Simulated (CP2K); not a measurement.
**Core excitations of acetylpyrazine**

Wanted: line positions and strengths at the C K edge of acetylpyrazine.

Program: CP2K 2026.2. Level of theory: linear-response TDDFT with core-valence separation, all-electron GAPW. Results are calculated unless marked as measured.

## (1) Starting point

Bond lengths: C1–C2 1.505 Å, C2–O3 1.229 Å, C2–C4 1.482 Å, C4–C5 1.388 Å, C5–N6 1.358 Å, N6–C7 1.353 Å, C7–C8 1.386 Å, C4–N9 1.360 Å, C8–N9 1.354 Å, C1–H10 1.093 Å, C1–H11 1.093 Å, C1–H12 1.094 Å, C5–H13 1.085 Å, C7–H14 1.084 Å. Angles: C1–C2–O3 122.1°, C1–C2–C4 117.5°, O3–C2–C4 120.5°, C2–C1–H10 110.2°, C2–C1–H11 110.2°, C2–C1–H12 109.2°, H10–C1–H11 110.7°, H10–C1–H12 108.3°, H11–C1–H12 108.3°, C2–C4–C5 120.0°, C2–C4–N9 117.8°, C5–C4–N9 122.3°, C4–C5–N6 122.3°, C4–C5–H13 121.9°.

## (2) Relaxing the start structure

The start structure is a rough guess, built from the bonding pattern.

File run.inp:

```
&GLOBAL
  PROJECT mol
  RUN_TYPE GEO_OPT
  PRINT_LEVEL LOW
  PREFERRED_DIAG_LIBRARY SCALAPACK
&END GLOBAL
&MOTION
  &GEO_OPT
    OPTIMIZER BFGS
    MAX_ITER 60
    MAX_FORCE 6.0E-4
    MAX_DR 6.0E-3
    RMS_DR 3.0E-3
  &END GEO_OPT
&END MOTION
&FORCE_EVAL
  &DFT
    BASIS_SET_FILE_NAME BASIS_MOLOPT_UZH
    POTENTIAL_FILE_NAME POTENTIAL_UZH
    CHARGE 0
    &MGRID
      CUTOFF 320
      REL_CUTOFF 40
    &END MGRID
    &SCF
      EPS_SCF 1.0E-6
      MAX_SCF 60
    &END SCF
    &XC
      &XC_FUNCTIONAL PBE
      &END XC_FUNCTIONAL
    &END XC
  &END DFT
  &SUBSYS
    &CELL
      ABC 14 14 14
      PERIODIC XYZ
    &END CELL
    &TOPOLOGY
      &CENTER_COORDINATES
      &END CENTER_COORDINATES
    &END TOPOLOGY
    &COORD
      C    -2.209200    1.080900   -0.438500
      C    -1.535400   -0.265000   -0.462200
      O    -2.133900   -1.289100   -0.785000
      C    -0.105000   -0.320000   -0.078400
      C     0.567500   -1.534100   -0.082000
      N     1.877600   -1.639200    0.261100
      C     2.480300   -0.478600    0.606100
      C     1.808300    0.733800    0.609700
      N     0.502700    0.845900    0.268900
      H    -2.190300    1.494200    0.573400
      H    -1.719800    1.760000   -1.141700
      H    -3.254000    0.966600   -0.742900
      H     0.076300   -2.460900   -0.360300
      H     3.526600   -0.549300    0.882200
      H     2.308400    1.654700    0.889500
    &END COORD
    &KIND C
      BASIS_SET TZV2P-MOLOPT-PBE-GTH-q4
      POTENTIAL GTH-PBE-q4
    &END KIND
    &KIND O
      BASIS_SET TZV2P-MOLOPT-PBE-GTH-q6
      POTENTIAL GTH-PBE-q6
    &END KIND
    &KIND N
      BASIS_SET TZV2P-MOLOPT-PBE-GTH-q5
      POTENTIAL GTH-PBE-q5
    &END KIND
    &KIND H
      BASIS_SET TZV2P-MOLOPT-PBE-GTH-q1
      POTENTIAL GTH-PBE-q1
    &END KIND
  &END SUBSYS
&END FORCE_EVAL
```

Run with:

```sh
OMP_NUM_THREADS=2 cp2k.psmp -i run.inp -o run.out
```

Numbers of over 12 decimals in the logs are rounded to 6 here.

The program printed:

```text
 [... set-up and first SCF ...]
    20 DIIS/Diag.  0.12E-05    2.8     0.00000063       -73.5797437945 -3.98E-13
  *** SCF run converged in    20 steps ***
  Electronic density on regular grids:        -45.9999999956        0.0000000044
  Core density on regular grids:               45.9999999971       -0.0000000029
  Total charge density on r-space grids:        0.0000000015
  Total charge density g-space grids:           0.0000000015
  Overlap energy of the core charge distribution:               3.04727e-06
[...]
Total charge density on r-space grids:        0.0000000183
  Total charge density g-space grids:           0.0000000183
  Overlap energy of the core charge distribution:               2.67627e-06
  Self energy of the core charge distribution:               -179.664810
  Core Hamiltonian energy:                                     54.276357
  Hartree energy:                                              72.873428
  Exchange-correlation energy:                                -21.067378
  Total energy:                                               -73.582399
 ENERGY| Total FORCE_EVAL ( QS ) energy [hartree]            -73.582399
```

Run time: 10 min. Hardware: 2 threads of Intel Xeon 6975P-C (Granite Rapids), shared host; peak memory 1.6 GiB.

The optimisation converged. Bond lengths (Å): C1–C2 1.506, C2–O3 1.230, C2–C4 1.508, C4–C5 1.405, C4–N9 1.346, C5–N6 1.341, N6–C7 1.344, C7–C8 1.400, C8–N9 1.341, C–H 1.091 to 1.099.

## (3) C K edge, PBEh(45%), aug-cc-pVDZ

One atom of each bonding pattern is excited: C1 (bonded to C and 3 H), C2 (bonded to 2 C and O), C4 (bonded to 2 C and N), C5 (bonded to C, N and H), C7 (bonded to C, N and H) and C8 (bonded to C, N and H).

File run.inp:

```
&GLOBAL
  PROJECT mol
  RUN_TYPE ENERGY
  PRINT_LEVEL LOW
  PREFERRED_DIAG_LIBRARY SCALAPACK
&END GLOBAL
&FORCE_EVAL
  &DFT
    BASIS_SET_FILE_NAME EMSL_BASIS_SETS
    POTENTIAL_FILE_NAME POTENTIAL
    AUTO_BASIS RI_XAS MEDIUM
    CHARGE 0
    &MGRID
      CUTOFF 300
      REL_CUTOFF 50
      NGRIDS 5
    &END MGRID
    &QS
      METHOD GAPW
    &END QS
    &POISSON
      PERIODIC NONE
      PSOLVER WAVELET
    &END POISSON
    &SCF
      SCF_GUESS ATOMIC
      EPS_SCF 1.0E-07
      MAX_SCF 60
    &END SCF
    &XC
      &XC_FUNCTIONAL
        &HYB_GGA_XC_PBEH
          _BETA 0.45
        &END HYB_GGA_XC_PBEH
      &END XC_FUNCTIONAL
      &HF
        FRACTION 0.45
        &MEMORY
          MAX_MEMORY 4800
        &END MEMORY
      &END HF
    &END XC
    &XAS_TDP
      &DONOR_STATES
        DEFINE_EXCITED BY_INDEX
        ATOM_LIST 1 2 4 5 7 8
        STATE_TYPES 1s 1s 1s 1s 1s 1s
        N_SEARCH 9
        LOCALIZE
      &END DONOR_STATES
      TAMM_DANCOFF T
      N_EXCITED 30
      GRID C 150 200
      &KERNEL
        RI_REGION 3
        &XC_FUNCTIONAL
          &HYB_GGA_XC_PBEH
            _BETA 0.45
          &END HYB_GGA_XC_PBEH
        &END XC_FUNCTIONAL
        &EXACT_EXCHANGE
          FRACTION 0.45
        &END EXACT_EXCHANGE
      &END KERNEL
    &END XAS_TDP
    &LOCALIZE
    &END LOCALIZE
  &END DFT
  &SUBSYS
    &CELL
      ABC 15 15 15
      PERIODIC NONE
    &END CELL
    &TOPOLOGY
      &CENTER_COORDINATES
      &END CENTER_COORDINATES
    &END TOPOLOGY
    &COORD
      C    -2.231975    1.084041   -0.442042
      C    -1.554112   -0.260508   -0.469493
      O    -2.134477   -1.287755   -0.817911
      C    -0.103356   -0.323816   -0.061759
      C     0.590203   -1.545192   -0.093919
      N     1.888175   -1.639783    0.231285
      C     2.486045   -0.491824    0.593072
      C     1.796807    0.725526    0.640031
      N     0.499765    0.819548    0.314492
      H    -2.170053    1.527039    0.561736
      H    -1.708947    1.783436   -1.109719
      H    -3.274961    0.967645   -0.750282
      H     0.070561   -2.456491   -0.392430
      H     3.545572   -0.547798    0.852984
      H     2.300754    1.645930    0.943955
    &END COORD
    &KIND C
      BASIS_SET aug-cc-pVDZ
      POTENTIAL ALL
    &END KIND
    &KIND O
      BASIS_SET aug-cc-pVDZ
      POTENTIAL ALL
    &END KIND
    &KIND N
      BASIS_SET aug-cc-pVDZ
      POTENTIAL ALL
    &END KIND
    &KIND H
      BASIS_SET aug-cc-pVDZ
      POTENTIAL ALL
    &END KIND
  &END SUBSYS
&END FORCE_EVAL
```

The program printed:

```text
[banner, memory and clock lines left out]
 [... set-up lines ...]
 [... banner ...]
 TOTAL NUMBERS AND MAXIMUM NUMBERS
  Total number of            - Atomic kinds:                                   4
                             - Atoms:                                         15
                             - Shell sets:                                   102
                             - Shells:                                       111
                             - Primitive Cartesian functions:                195
                             - Cartesian basis functions:                    279
                             - Spherical basis functions:                    261
  Maximum angular momentum of the orbital basis functions:                     2
 SCF PARAMETERS         Density guess:                                    ATOMIC
                        max_scf:                                              60
                        max_scf_history:                                       0
                        max_diis:                                              4
                        eps_scf:                                        1.00E-07
                        eps_scf_history:                                0.00E+00
                        eps_diis:                                       1.00E-01
                        eps_eigval:                                     1.00E-05
                        level_shift [a.u.]:                             0.000000
                        Mixing method:                           DIRECT_P_MIXING
                        No outer SCF
 Extrapolation method: initial_guess
 Number of electrons:                                                         64
 Number of occupied orbitals:                                                 32
 Number of molecular orbitals:                                                32
 Number of orbital functions:                                                261
 Number of independent orbital functions:                                    261
 SCF WAVEFUNCTION OPTIMIZATION
  Step     Update method      Time    Convergence         Total energy    Change
     1 P_Mix/Diag. 0.40E+00   33.5     1.64048607      -419.2115311932 -4.19E+02
     2 P_Mix/Diag. 0.40E+00    6.5     0.82801212      -417.8281814858  1.38E+00
     3 P_Mix/Diag. 0.40E+00    6.7     0.39326102      -417.2002599166  6.28E-01
     4 P_Mix/Diag. 0.40E+00    7.7     0.17994980      -416.8997589704  3.01E-01
     5 P_Mix/Diag. 0.40E+00    6.5     0.10520035      -416.7478397671  1.52E-01
     6 P_Mix/Diag. 0.40E+00    7.3     0.06748727      -416.6672472349  8.06E-02
     7 DIIS/Diag.  0.27E-02    7.6     0.07568518      -416.6228347223  4.44E-02
     8 DIIS/Diag.  0.10E-02    7.8     0.00032490      -416.5621946793  6.06E-02
     9 DIIS/Diag.  0.13E-02    6.6     0.00134135      -416.5621937937  8.86E-07
    10 DIIS/Diag.  0.18E-02    7.4     0.00216613      -416.5621939342 -1.40E-07
    11 DIIS/Diag.  0.19E-03    6.1     0.00029887      -416.5621977463 -3.81E-06
    12 DIIS/Diag.  0.65E-04    6.2     0.00004339      -416.5621977734 -2.70E-08
    13 DIIS/Diag.  0.34E-04    6.7     0.00002003      -416.5621977751 -1.75E-09
    14 DIIS/Diag.  0.43E-05    6.5     0.00000243      -416.5621977756 -4.71E-10
    15 DIIS/Diag.  0.23E-05    7.6     0.00000317      -416.5621977756 -3.27E-11
    16 DIIS/Diag.  0.36E-06    7.7     0.00000053      -416.5621977756 -1.38E-11
    17 DIIS/Diag.  0.41E-06    7.5     0.00000035      -416.5621977756 -5.68E-13
    18 DIIS/Diag.  0.25E-06    7.5     0.00000030      -416.5621977756 -1.71E-13
    19 DIIS/Diag.  0.15E-06    6.5     0.00000013      -416.5621977756  2.27E-13
    20 DIIS/Diag.  0.40E-07    7.0     0.00000002      -416.5621977756 -5.68E-14
  *** SCF run converged in    20 steps ***
  Electronic density on regular grids:        -47.2415935241       16.7584064759
  Core density on regular grids:               64.0000000000       -0.0000000000
  Hard and soft densities (Lebedev):         -327.3304822940     -310.5720752490
  Total Rho_soft + Rho1_hard - Rho1_soft      -64.0000005691
  Total charge density (r-space):              -0.0000005691
  Total Rho_soft + Rho0_soft (g-space):        -0.0000006653
  Overlap energy of the core charge distribution:               9.55455e-06
  Self energy of the core charge distribution:               -351.648597
  Core Hamiltonian energy:                                    -62.662632
  Hartree energy:                                             129.056987
  Exchange-correlation energy:                                -12.913065
  Hartree-Fock Exchange energy:                               -24.562844
  GAPW| Exc from hard and soft atomic rho1:                   -19.187153
  GAPW| local Eh = 1 center integrals:                        -74.644904
  Total energy:                                              -416.562198
  !===========================================================================!
  !                              XAS TDP                                      !
  !    Starting TDDFPT driven X-rays absorption spectroscopy calculations     !
  !===========================================================================!
  # Create and initialize the XAS_TDP environment
 LOCALIZE| The spread relative to a set of orbitals is computed
[...]
# Diagonalize localized MOs wrt the KS matrix in the subspace of each excited
    atom for better donor state identification.
  # Assign the relevant subset of the    9  lowest energy MOs to excited atoms
                    Associated    Associated        Distance to   MO spread (Ang^2)
  Spin  MO index    atom index     atom kind    MO center (Ang)   -w_i ln(|z_ij|^2)
     1         4             2             C          9.128E-05           2.755E-02
     1         5             7             C          6.373E-05           2.757E-02
     1         6             4             C          6.337E-05           2.757E-02
     1         7             8             C          7.269E-05           2.757E-02
     1         8             5             C          7.001E-05           2.757E-02
     1         9             1             C          1.593E-05           2.757E-02
  # Integrating the xc kernel on the atomic grids ...
      Excited atom, natoms in RI_REGION:
                 1                    8
                 2                   10
                 4                   12
                 5                    9
                 7                    8
                 8                    8
  # Computing the RI 3-center Coulomb integrals ...
  # Computing the RI 3-center Exchange integrals for batch    1(/   3) of 2 atoms of kind: C
  # Start of calculations for donor state of type 1s for atom   5 of kind C
    The following localized MO(s) have been associated with the donor state(s)
    based on the overlap with the components of a minimal STO basis:
                                             Spin   MO index     overlap(sum)
                                                1          8          0.98622
    The next best overlap for spin 1 is 0.00000 for MO with index    1
    Mulliken population analysis retricted to the associated MO(s) yields:
                                                  Spin  MO index     charge
                                                     1         8      0.985
    Calculations done:
    First singlet XAS excitation energy (eV):                281.295899
  # Start of calculations for donor state of type 1s for atom   8 of kind C
    The following localized MO(s) have been associated with the donor state(s)
    based on the overlap with the components of a minimal STO basis:
                                             Spin   MO index     overlap(sum)
                                                1          7          0.99191
    The next best overlap for spin 1 is 0.00000 for MO with index    1
    Mulliken population analysis retricted to the associated MO(s) yields:
                                                  Spin  MO index     charge
                                                     1         7      0.992
    Calculations done:
    First singlet XAS excitation energy (eV):                281.652456
  # Computing the RI 3-center Exchange integrals for batch    2(/   3) of 2 atoms of kind: C
  # Start of calculations for donor state of type 1s for atom   4 of kind C
    The following localized MO(s) have been associated with the donor state(s)
    based on the overlap with the components of a minimal STO basis:
                                             Spin   MO index     overlap(sum)
                                                1          6          0.98867
    The next best overlap for spin 1 is 0.00000 for MO with index    1
    Mulliken population analysis retricted to the associated MO(s) yields:
                                                  Spin  MO index     charge
                                                     1         6      0.988
    Calculations done:
    First singlet XAS excitation energy (eV):                281.403128
  # Start of calculations for donor state of type 1s for atom   7 of kind C
    The following localized MO(s) have been associated with the donor state(s)
    based on the overlap with the components of a minimal STO basis:
                                             Spin   MO index     overlap(sum)
                                                1          5          0.99103
    The next best overlap for spin 1 is 0.00000 for MO with index    1
    Mulliken population analysis retricted to the associated MO(s) yields:
                                                  Spin  MO index     charge
                                                     1         5      0.991
    Calculations done:
    First singlet XAS excitation energy (eV):                281.350241
  # Computing the RI 3-center Exchange integrals for batch    3(/   3) of 2 atoms of kind: C
  # Start of calculations for donor state of type 1s for atom   1 of kind C
    The following localized MO(s) have been associated with the donor state(s)
    based on the overlap with the components of a minimal STO basis:
                                             Spin   MO index     overlap(sum)
                                                1          9          0.98939
    The next best overlap for spin 1 is 0.00000 for MO with index    1
    Mulliken population analysis retricted to the associated MO(s) yields:
                                                  Spin  MO index     charge
                                                     1         9      0.989
    Calculations done:
    First singlet XAS excitation energy (eV):                281.790051
  # Start of calculations for donor state of type 1s for atom   2 of kind C
    The following localized MO(s) have been associated with the donor state(s)
    based on the overlap with the components of a minimal STO basis:
                                             Spin   MO index     overlap(sum)
                                                1          4          0.99149
    The next best overlap for spin 1 is 0.00000 for MO with index    1
    Mulliken population analysis retricted to the associated MO(s) yields:
                                                  Spin  MO index     charge
                                                     1         4      0.991
    Calculations done:
    First singlet XAS excitation energy (eV):                281.683800
  !===========================================================================!
  !     End of TDDFPT driven X-rays absorption spectroscopy calculations      !
  !===========================================================================!
 ENERGY| Total FORCE_EVAL ( QS ) energy [hartree]           -416.562198
```

Elapsed: 3.6 min, on 2 threads; peak memory 3.9 GiB.

261 basis functions. The leading line of an atom is its first one with 35 % of the strongest within 2.5 eV of its lowest line over the strength cut. The first lines with a strength over 0.0015, states within 0.01 eV together:

```csv
atom,energy (eV),states,"strength, one atom"
C1 (bonded to C and 3 H),284.05,1,0.0045
,284.50,1,0.0143
,284.88,1,0.0203
,285.16,1,0.0070
,285.38,1,0.0026
,285.92,1,0.0045
,286.21,1,0.0020
C2 (bonded to 2 C and O),281.68,1,0.0622
,285.58,1,0.0037
,286.55,1,0.0089
,288.27,1,0.0019
,288.84,1,0.0043
,289.33,1,0.0018
,289.81,1,0.0072
C4 (bonded to 2 C and N),281.40,1,0.0399
,285.17,1,0.0178
,287.48,1,0.0015
,287.81,1,0.0034
,287.98,1,0.0039
,288.16,1,0.0025
,288.42,1,0.0016
"C5 (bonded to C, N and H)",281.30,1,0.0566
,286.00,1,0.0067
,286.68,1,0.0073
,287.15,1,0.0023
,287.31,1,0.0029
,288.54,1,0.0084
,288.64,1,0.0110
"C7 (bonded to C, N and H)",281.35,1,0.0520
,283.44,1,0.0022
,285.58,1,0.0132
,286.22,1,0.0073
,286.69,1,0.0036
,287.16,1,0.0023
,287.71,1,0.0015
"C8 (bonded to C, N and H)",281.65,1,0.0514
,282.94,1,0.0031
,285.48,1,0.0131
,286.23,1,0.0058
,286.61,1,0.0033
,287.67,1,0.0021
,288.15,1,0.0054
```

On this uncorrected scale the thresholds (GW2X ionisation energy less its shift, from the run below) lie at C1 286.1, C2 288.9, C4 287.8, C5 287.7, C7 287.8 and C8 287.7 eV; lines above them are discretised continuum.

Broadened with Gaussians of full width 0.5 eV, alike atoms added (oscillator strength per eV; rows of zeros left out):

```csv
E (eV),sum,C1,C2,C4
280.75,0.006,0.000,0.000,0.001
281.00,0.079,0.000,0.001,0.012
281.25,0.280,0.000,0.014,0.058
281.50,0.366,0.000,0.080,0.068
281.75,0.245,0.000,0.111,0.020
282.00,0.067,0.000,0.039,0.001
282.25,0.005,0.000,0.003,0.000
282.50,0.001,0.000,0.000,0.000
282.75,0.004,0.000,0.000,0.000
283.00,0.006,0.000,0.000,0.000
283.25,0.006,0.001,0.000,0.001
283.50,0.006,0.001,0.000,0.001
283.75,0.005,0.003,0.000,0.000
284.00,0.010,0.010,0.000,0.000
284.25,0.019,0.019,0.000,0.000
284.50,0.036,0.035,0.000,0.000
284.75,0.052,0.047,0.000,0.005
285.00,0.073,0.046,0.000,0.025
285.25,0.079,0.026,0.002,0.031
285.50,0.076,0.011,0.006,0.010
285.75,0.052,0.009,0.005,0.001
286.00,0.046,0.011,0.002,0.001
286.25,0.059,0.015,0.006,0.002
286.50,0.081,0.031,0.016,0.001
286.75,0.075,0.031,0.011,0.002
287.00,0.056,0.026,0.002,0.005
287.25,0.075,0.048,0.001,0.005
287.50,0.083,0.053,0.000,0.008
287.75,0.077,0.038,0.000,0.014
288.00,0.064,0.018,0.002,0.016
288.25,0.070,0.010,0.005,0.012
288.50,0.091,0.010,0.007,0.018
288.75,0.092,0.006,0.010,0.035
289.00,0.071,0.002,0.009,0.037
```

[end of part 1 of 2]

[Banner, clock and machine lines of the logs are left out without a mark of their own.]

[Logs are printed without paths, hosts, clocks, repeated set-up lines and the standing remarks that a program may print on its own settings, such as how far it seeks lower states.]

[Hosts, paths, dates, database ids (printed as entryN), source tags and the programs' standing remarks are cut or masked in the printed files.]
